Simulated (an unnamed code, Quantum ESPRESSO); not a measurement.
# Band offsets of the InSb/MgTe(110) superlattice, 5 + 5 layers, a = 6.443 Å, part 4 of 7

Wanted: the band alignment of the InSb/MgTe(110) superlattice, 5 + 5 layers, a = 6.443 Å.

Quantum ESPRESSO 7.5; plane-wave DFT, LDA, GBRV ultrasoft pseudopotentials; cross-check by the unnamed code with PAW datasets.

So far. Step 3 (Self-consistent run of bulk InSb): The run needed 9 iterations to bring the estimated error under 1e-07 Ry. Step 4 (Bands along a path of bulk InSb): By band count these two levels touch or overlap: there is no gap, and they are no band edges.

## 8. Band structure of bulk MgTe

b.bands.in

```
&control
  prefix = 'b.bands'
  outdir = './out'
  pseudo_dir = './pseudo'
  calculation = 'bands'
/
&system
  ibrav = 0
  nat = 4
  ntyp = 2
  ecutwfc = 40
  ecutrho = 200
  occupations = 'smearing'
  smearing = 'fd'
  degauss = 0.002
  nbnd = 24
/
&electrons
  conv_thr = 1e-07
  mixing_beta = 0.5
  electron_maxstep = 120
/
ATOMIC_SPECIES
  Mg  24.3050  mg_lda_v1.4.uspp.F.UPF
  Te  127.6000  te_lda_v1.uspp.F.UPF
CELL_PARAMETERS angstrom
  6.44300000000000 0.00000000000000 0.00000000000000
  0.00000000000000 4.55588899118492 0.00000000000000
  0.00000000000000 0.00000000000000 4.55588899118492
ATOMIC_POSITIONS crystal
  Mg  0.000000000000 0.000000000000 0.000000000000
  Te  0.250000000000 0.500000000000 0.000000000000
  Mg  0.500000000000 0.500000000000 0.500000000000
  Te  0.750000000000 0.000000000000 0.500000000000
K_POINTS crystal_b
6
  0.0000000000 0.0000000000 0.0000000000 20
  1.0000000000 0.0000000000 0.0000000000 1
  0.0000000000 0.0000000000 0.0000000000 20
  0.5000000000 0.0000000000 0.5000000000 1
  0.0000000000 0.0000000000 0.0000000000 20
  0.0000000000 0.5000000000 0.5000000000 1
```

On the command line:

```console
$ cp -r out/b.save out/b.bands.save
$ cp out/b.xml out/b.bands.xml
$ OMP_NUM_THREADS=1 mpirun -n 4 pw.x -nk 4 -in b.bands.in > b.bands.out
```

What it wrote:

```text
[banner, memory and clock lines left out]
Program PWSCF v.7.5 starts

          URL

     Atomic positions and unit cell read from directory:
     ./out/b.bands.save/

     Found identity + (  0.5000 -0.5000 -0.5000) symmetry
     This is a supercell, fractional translations are disabled
     Message from routine setup:
     using ibrav=0 with symmetry is DISCOURAGED, use correct ibrav instead

     G-vector sticks info

     bravais-lattice index     =            0
     lattice parameter (alat)  =      12.1755  a.u.
     unit-cell volume          =     902.4663 (a.u.)^3
     number of atoms/cell      =            4
     number of atomic types    =            2
     number of electrons       =        32.00
     number of Kohn-Sham states=           24
     kinetic-energy cutoff     =      40.0000  Ry
     charge density cutoff     =     200.0000  Ry
     Exchange-correlation= SLA  PZ   NOGX NOGC
                           (   1   1   0   0   0   0   0)

     celldm(1)=  12.175505  celldm(2)=   0.000000  celldm(3)=   0.000000
     celldm(4)=   0.000000  celldm(5)=   0.000000  celldm(6)=   0.000000

     crystal axes: (cart. coord. in units of alat)
               a(1) = (   1.000000   0.000000   0.000000 )
               a(2) = (   0.000000   0.707107   0.000000 )
               a(3) = (   0.000000   0.000000   0.707107 )

     reciprocal axes: (cart. coord. in units 2 pi/alat)
               b(1) = (  1.000000  0.000000  0.000000 )
               b(2) = (  0.000000  1.414214  0.000000 )
               b(3) = (  0.000000  0.000000  1.414214 )

     PseudoPot. # 1 for Mg read from file:
     ./pseudo/mg_lda_v1.4.uspp.F.UPF
     Pseudo is Ultrasoft, Zval = 10.0
     Generated by new atomic code, or converted to UPF format
     Using radial grid of  821 points,  7 beta functions with:
                l(1) =   0
                l(2) =   0
                l(3) =   0
                l(4) =   1
                l(5) =   1
                l(6) =   2
                l(7) =   2
     Q(r) pseudized with  8 coefficients,  rinner =    1.200   1.200   1.200
                                                       1.200   1.200

     PseudoPot. # 2 for Te read from file:
     ./pseudo/te_lda_v1.uspp.F.UPF
     Pseudo is Ultrasoft + core correction, Zval =  6.0
     Generated by new atomic code, or converted to UPF format
     Using radial grid of  891 points,  5 beta functions with:
                l(1) =   0
                l(2) =   0
                l(3) =   1
                l(4) =   1
                l(5) =   2
     Q(r) pseudized with  6 coefficients,  rinner =    1.800   1.800   1.800
                                                       1.800   1.800

     atomic species   valence    mass     pseudopotential
     Mg               10.00    24.30500     Mg( 1.00)
     Te                6.00   127.60000     Te( 1.00)

      8 Sym. Ops. (no inversion) found

   Cartesian axes

     site n.     atom                  positions (alat units)
         1        Mg     tau(   1) = (   0.0000000   0.0000000   0.0000000  )
         2        Te     tau(   2) = (   0.2500000   0.3535534   0.0000000  )
         3        Mg     tau(   3) = (   0.5000000   0.3535534   0.3535534  )
         4        Te     tau(   4) = (   0.7500000   0.0000000   0.3535534  )

     number of k points=    63  Fermi-Dirac smearing, width (Ry)=  0.0020
                       cart. coord. in units 2pi/alat
        k(    1) = (   0.0000000   0.0000000   0.0000000), wk =   0.0317460
        k(    2) = (   0.0500000   0.0000000   0.0000000), wk =   0.0317460
        k(    3) = (   0.1000000   0.0000000   0.0000000), wk =   0.0317460
        k(    4) = (   0.1500000   0.0000000   0.0000000), wk =   0.0317460
        k(    5) = (   0.2000000   0.0000000   0.0000000), wk =   0.0317460
        k(    6) = (   0.2500000   0.0000000   0.0000000), wk =   0.0317460
        k(    7) = (   0.3000000   0.0000000   0.0000000), wk =   0.0317460
        k(    8) = (   0.3500000   0.0000000   0.0000000), wk =   0.0317460
        k(    9) = (   0.4000000   0.0000000   0.0000000), wk =   0.0317460
        k(   10) = (   0.4500000   0.0000000   0.0000000), wk =   0.0317460
        k(   11) = (   0.5000000   0.0000000   0.0000000), wk =   0.0317460
        k(   12) = (   0.5500000   0.0000000   0.0000000), wk =   0.0317460
        k(   13) = (   0.6000000   0.0000000   0.0000000), wk =   0.0317460
        k(   14) = (   0.6500000   0.0000000   0.0000000), wk =   0.0317460
        k(   15) = (   0.7000000   0.0000000   0.0000000), wk =   0.0317460
        k(   16) = (   0.7500000   0.0000000   0.0000000), wk =   0.0317460
        k(   17) = (   0.8000000   0.0000000   0.0000000), wk =   0.0317460
        k(   18) = (   0.8500000   0.0000000   0.0000000), wk =   0.0317460
        k(   19) = (   0.9000000   0.0000000   0.0000000), wk =   0.0317460
        k(   20) = (   0.9500000   0.0000000   0.0000000), wk =   0.0317460
        k(   21) = (   1.0000000   0.0000000   0.0000000), wk =   0.0317460
        k(   22) = (   0.0000000   0.0000000   0.0000000), wk =   0.0317460
        k(   23) = (   0.0250000   0.0000000   0.0353553), wk =   0.0317460
        k(   24) = (   0.0500000   0.0000000   0.0707107), wk =   0.0317460
        k(   25) = (   0.0750000   0.0000000   0.1060660), wk =   0.0317460
        k(   26) = (   0.1000000   0.0000000   0.1414214), wk =   0.0317460
        k(   27) = (   0.1250000   0.0000000   0.1767767), wk =   0.0317460
        k(   28) = (   0.1500000   0.0000000   0.2121320), wk =   0.0317460
        k(   29) = (   0.1750000   0.0000000   0.2474874), wk =   0.0317460
        k(   30) = (   0.2000000   0.0000000   0.2828427), wk =   0.0317460
        k(   31) = (   0.2250000   0.0000000   0.3181981), wk =   0.0317460
        k(   32) = (   0.2500000   0.0000000   0.3535534), wk =   0.0317460
        k(   33) = (   0.2750000   0.0000000   0.3889087), wk =   0.0317460
        k(   34) = (   0.3000000   0.0000000   0.4242641), wk =   0.0317460
        k(   35) = (   0.3250000   0.0000000   0.4596194), wk =   0.0317460
        k(   36) = (   0.3500000   0.0000000   0.4949747), wk =   0.0317460
        k(   37) = (   0.3750000   0.0000000   0.5303301), wk =   0.0317460
        k(   38) = (   0.4000000   0.0000000   0.5656854), wk =   0.0317460
        k(   39) = (   0.4250000   0.0000000   0.6010408), wk =   0.0317460
        k(   40) = (   0.4500000   0.0000000   0.6363961), wk =   0.0317460
        k(   41) = (   0.4750000   0.0000000   0.6717514), wk =   0.0317460
        k(   42) = (   0.5000000   0.0000000   0.7071068), wk =   0.0317460
        k(   43) = (   0.0000000   0.0000000   0.0000000), wk =   0.0317460
[...]
k = 0.3500 0.0000 0.4950 (  3853 PWs)   bands (ev):

   -71.6784 -71.6783 -39.1110 -39.1109 -39.1106 -39.1106 -39.1105 -39.1105
    -7.1791  -7.0011  -0.4270  -0.1267   1.6426   2.0582   2.3269   2.3269
     5.8565   6.3845   7.6910   8.2496   8.2496   8.7107   9.5743   9.7357

          k = 0.3750 0.0000 0.5303 (  3859 PWs)   bands (ev):

   -71.6784 -71.6783 -39.1110 -39.1109 -39.1106 -39.1106 -39.1105 -39.1105
    -7.1398  -7.0123  -0.4785  -0.2698   1.7902   2.1117   2.3046   2.3046
     5.8213   6.2740   7.7070   8.2067   8.2067   8.5280   9.7224   9.9656

          k = 0.4000 0.0000 0.5657 (  3865 PWs)   bands (ev):

   -71.6784 -71.6783 -39.1110 -39.1109 -39.1106 -39.1106 -39.1105 -39.1105
    -7.1054  -7.0217  -0.5236  -0.3897   1.9324   2.1589   2.2858   2.2859
     5.7901   6.1250   7.7825   8.1681   8.1681   8.3746   9.8212  10.0823

          k = 0.4250 0.0000 0.6010 (  3858 PWs)   bands (ev):

   -71.6784 -71.6783 -39.1110 -39.1109 -39.1106 -39.1106 -39.1105 -39.1105
    -7.0772  -7.0292  -0.5603  -0.4848   2.0597   2.1979   2.2710   2.2710
     5.7645   5.9728   7.8857   8.1360   8.1360   8.2527   9.8796  10.0820

          k = 0.4500 0.0000 0.6364 (  3846 PWs)   bands (ev):

   -71.6784 -71.6783 -39.1110 -39.1110 -39.1106 -39.1106 -39.1105 -39.1105
    -7.0563  -7.0346  -0.5873  -0.5537   2.1617   2.2272   2.2602   2.2602
     5.7456   5.8448   7.9881   8.1120   8.1120   8.1641   9.9105  10.0196

          k = 0.4750 0.0000 0.6718 (  3850 PWs)   bands (ev):

   -71.6784 -71.6783 -39.1110 -39.1110 -39.1106 -39.1106 -39.1105 -39.1105
    -7.0434  -7.0379  -0.6039  -0.5954   2.2283   2.2454   2.2537   2.2537
     5.7341   5.7599   8.0640   8.0973   8.0973   8.1103   9.9248   9.9552

          k = 0.5000 0.0000 0.7071 (  3832 PWs)   bands (ev):

   -71.6784 -71.6783 -39.1110 -39.1110 -39.1106 -39.1106 -39.1105 -39.1105
    -7.0390  -7.0390  -0.6094  -0.6094   2.2515   2.2515   2.2515   2.2515
     5.7302   5.7302   8.0923   8.0923   8.0923   8.0923   9.9289   9.9289

          k = 0.0000 0.0000 0.0000 (  3881 PWs)   bands (ev):

   -71.6784 -71.6783 -39.1110 -39.1107 -39.1107 -39.1105 -39.1105 -39.1105
    -7.6315  -6.8373  -0.4300   1.4759   1.4759   2.6727   2.6727   2.6727
     4.9037   5.3420   6.0523   8.0478   8.0478   8.0478  11.2601  11.2601

          k = 0.0000 0.0354 0.0354 (  3861 PWs)   bands (ev):

   -71.6784 -71.6783 -39.1110 -39.1107 -39.1107 -39.1105 -39.1105 -39.1105
    -7.6274  -6.8371  -0.4240   1.4595   1.4678   2.6245   2.6624   2.6624
     4.9598   5.3711   6.0847   8.0191   8.0681   8.0681  11.1620  11.2689

          k = 0.0000 0.0707 0.0707 (  3851 PWs)   bands (ev):

   -71.6784 -71.6783 -39.1110 -39.1107 -39.1107 -39.1105 -39.1105 -39.1105
    -7.6150  -6.8367  -0.4060   1.4120   1.4446   2.4930   2.6321   2.6321
     5.1144   5.4572   6.1801   7.9370   8.1281   8.1281  10.9110  11.2954

          k = 0.0000 0.1061 0.1061 (  3849 PWs)   bands (ev):

   -71.6784 -71.6783 -39.1110 -39.1107 -39.1107 -39.1105 -39.1105 -39.1105
    -7.5947  -6.8359  -0.3767   1.3382   1.4094   2.3055   2.5836   2.5836
     5.3382   5.5963   6.3339   7.8124   8.2260   8.2260  10.5836  11.3396

          k = 0.0000 0.1414 0.1414 (  3855 PWs)   bands (ev):

   -71.6784 -71.6783 -39.1110 -39.1107 -39.1107 -39.1105 -39.1105 -39.1105
    -7.5665  -6.8350  -0.3369   1.2448   1.3669   2.0863   2.5195   2.5195
     5.6025   5.7824   6.5397   7.6579   8.3588   8.3588  10.2338  10.9647

          k = 0.0000 0.1768 0.1768 (  3865 PWs)   bands (ev):

   -71.6784 -71.6783 -39.1110 -39.1107 -39.1107 -39.1105 -39.1105 -39.1105
    -7.5311  -6.8340  -0.2882   1.1396   1.3217   1.8522   2.4430   2.4430
     5.8839   6.0081   6.7901   7.4845   8.5231   8.5232   9.8954  10.4883

          k = 0.0000 0.2121 0.2121 (  3860 PWs)   bands (ev):

   -71.6784 -71.6783 -39.1110 -39.1107 -39.1107 -39.1105 -39.1105 -39.1105
    -7.4890  -6.8330  -0.2331   1.0306   1.2784   1.6134   2.3574   2.3574
     6.1600   6.2642   7.0778   7.3012   8.7152   8.7152   9.5953  10.0232

          k = 0.0000 0.2475 0.2475 (  3850 PWs)   bands (ev):

   -71.6784 -71.6783 -39.1109 -39.1108 -39.1107 -39.1106 -39.1105 -39.1105
    -7.4408  -6.8321  -0.1758   0.9268   1.2408   1.3763   2.2660   2.2660
     6.4047   6.5377   7.1148   7.3947   8.9314   8.9314   9.3616   9.5861

          k = 0.0000 0.2828 0.2828 (  3858 PWs)   bands (ev):

   -71.6784 -71.6783 -39.1109 -39.1108 -39.1107 -39.1106 -39.1105 -39.1105
    -7.3875  -6.8314  -0.1228   0.8381   1.1450   1.2119   2.1718   2.1718
     6.5830   6.8064   6.9336   7.7295   9.1682   9.1682   9.2004   9.2266

          k = 0.0000 0.3182 0.3182 (  3848 PWs)   bands (ev):

   -71.6784 -71.6783 -39.1109 -39.1108 -39.1108 -39.1106 -39.1105 -39.1105
    -7.3300  -6.8309  -0.0837   0.7766   0.9225   1.1937   2.0773   2.0774
     6.6342   6.7933   7.0257   8.0534   8.9109   9.1446   9.2194   9.4225

          k = 0.0000 0.3536 0.3536 (  3836 PWs)   bands (ev):

   -71.6784 -71.6783 -39.1109 -39.1108 -39.1108 -39.1106 -39.1106 -39.1105
    -7.2695  -6.8308  -0.0690   0.7111   0.7543   1.1875   1.9850   1.9851
     6.5061   6.7420   7.1167   8.2331   8.7965   8.9473   9.3463   9.6918

          k = 0.0000 0.3889 0.3889 (  3856 PWs)   bands (ev):

   -71.6784 -71.6783 -39.1109 -39.1108 -39.1108 -39.1106 -39.1106 -39.1106
    -7.2073  -6.8309  -0.0837   0.5126   0.7766   1.1937   1.8968   1.8968
     6.3316   6.6714   7.0257   8.0534   8.9109   9.1447   9.5838   9.9734

          k = 0.0000 0.4243 0.4243 (  3878 PWs)   bands (ev):

   -71.6784 -71.6783 -39.1109 -39.1108 -39.1108 -39.1106 -39.1106 -39.1106
    -7.1450  -6.8314  -0.1228   0.3287   0.8381   1.2119   1.8142   1.8142
     6.1551   6.5721   6.8064   7.7295   9.2004   9.5212   9.8971  10.2654

          k = 0.0000 0.4596 0.4596 (  3862 PWs)   bands (ev):

   -71.6784 -71.6783 -39.1109 -39.1109 -39.1108 -39.1106 -39.1106 -39.1106
    -7.0840  -6.8321  -0.1758   0.1610   0.9268   1.2408   1.7387   1.7387
     5.9854   6.4639   6.5377   7.3947   9.5861   9.9437  10.2565  10.5656

          k = 0.0000 0.4950 0.4950 (  3860 PWs)   bands (ev):

   -71.6784 -71.6783 -39.1110 -39.1109 -39.1108 -39.1106 -39.1106 -39.1106
    -7.0262  -6.8330  -0.2331   0.0111   1.0306   1.2784   1.6713   1.6713
     5.8276   6.2642   6.3603   7.0778  10.0232  10.3829  10.6407  10.8715

          k = 0.0000 0.5303 0.5303 (  3880 PWs)   bands (ev):

   -71.6784 -71.6783 -39.1110 -39.1109 -39.1108 -39.1106 -39.1106 -39.1106
    -6.9732  -6.8340  -0.2882  -0.1193   1.1396   1.3217   1.6129   1.6130
     5.6866   6.0081   6.2684   6.7901  10.4883  10.8258  11.0336  11.1800

          k = 0.0000 0.5657 0.5657 (  3866 PWs)   bands (ev):

   -71.6784 -71.6783 -39.1110 -39.1110 -39.1107 -39.1106 -39.1106 -39.1106
    -6.9269  -6.8350  -0.3369  -0.2288   1.2448   1.3669   1.5643   1.5643
     5.5662   5.7824   6.1914   6.5397  10.9647  11.2600  11.4202  11.4860

          k = 0.0000 0.6010 0.6010 (  3860 PWs)   bands (ev):

   -71.6784 -71.6783 -39.1110 -39.1110 -39.1107 -39.1107 -39.1106 -39.1106
    -6.8889  -6.8359  -0.3767  -0.3157   1.3382   1.4094   1.5259   1.5259
     5.4697   5.5963   6.1308   6.3339  11.4334  11.6674  11.7803  11.7803

          k = 0.0000 0.6364 0.6364 (  3850 PWs)   bands (ev):

   -71.6784 -71.6783 -39.1110 -39.1110 -39.1107 -39.1107 -39.1106 -39.1106
    -6.8606  -6.8367  -0.4060  -0.3788   1.4120   1.4446   1.4982   1.4983
     5.3992   5.4572   6.0872   6.1801  11.8627  12.0175  12.0446  12.0446

          k = 0.0000 0.6718 0.6718 (  3888 PWs)   bands (ev):

   -71.6784 -71.6783 -39.1110 -39.1110 -39.1107 -39.1107 -39.1107 -39.1106
    -6.8432  -6.8371  -0.4240  -0.4171   1.4595   1.4678   1.4815   1.4815
     5.3563   5.3711   6.0610   6.0847  12.1909  12.2431  12.2431  12.2563

          k = 0.0000 0.7071 0.7071 (  3928 PWs)   bands (ev):

   -71.6784 -71.6783 -39.1110 -39.1110 -39.1107 -39.1107 -39.1107 -39.1106
    -6.8373  -6.8373  -0.4300  -0.4300   1.4759   1.4759   1.4759   1.4759
     5.3420   5.3420   6.0523   6.0523  12.3204  12.3204  12.3204  12.3205

     XML data file, pseudopotentials, collected wavefunctions

```

This step gave:

- valence top, on the run's zero: 2.673 eV
- conduction bottom, on the run's zero: 4.904 eV
- gap by band count: 2.231 eV

Band numbers count within the set of bands kept for display; the cell holds two formula units, so the X point along 001 folds onto the zone centre. The electronic bands at the labelled points (eV, zero at the Fermi level, which the smearing puts inside the gap; v1 is the highest filled band, c1 the lowest empty one):

```
  point     v4     v3     v2     v1    c1    c2    c3    c4
      L  -1.46  -1.46  -1.46  -1.46  2.02  2.02  4.38  4.38
halfway  -2.55  -1.89  -1.27  -1.27  2.26  2.51  4.12  4.67
      Γ  -2.24  -1.04  -1.04  -1.04  1.19  1.63  2.34  4.34
halfway  -2.96  -2.52  -1.73  -1.73  2.79  3.03  3.40  4.52
      X  -2.24  -2.24  -2.24  -2.24  1.63  1.63  2.34  2.34
```

## 9. Potential by pp.x of bulk MgTe

b.pot.in

```
&inputpp
  prefix = 'b'
  outdir = './out'
  filplot = 'b.pot.dat'
  plot_num = 11
/
```

On the command line:

```console
$ OMP_NUM_THREADS=1 mpirun -n 4 pp.x -in b.pot.in > b.pot.out
```

## 10. Planar and running averages of bulk MgTe

b.avg.in

```
1
b.pot.dat
1.0
40
3
8.6093824475
```

On the command line:

```console
$ OMP_NUM_THREADS=1 average.x < b.avg.in > b.avg.out
```

Numbers from this step:

- average.x's running mean over the crystal, on the run's own zero: 7.248 eV
- mean potential by an exact Fourier window over the crystal, on the run's own zero: 7.248 eV

[end of part 4 of 7]

[Logs are printed without paths, hosts, clocks, repeated set-up lines and the standing remarks that a program may print on its own settings, such as how far it seeks lower states.]

[Hosts, paths, dates, database ids (printed as entryN), source tags and the programs' standing remarks are cut or masked in the printed files.]

[Maps of the electrostatic potential energy from the unnamed code leave out the sawtooth potential of an applied field or a dipole correction, so their vacuum need not be flat; planar profiles and work functions include it.]
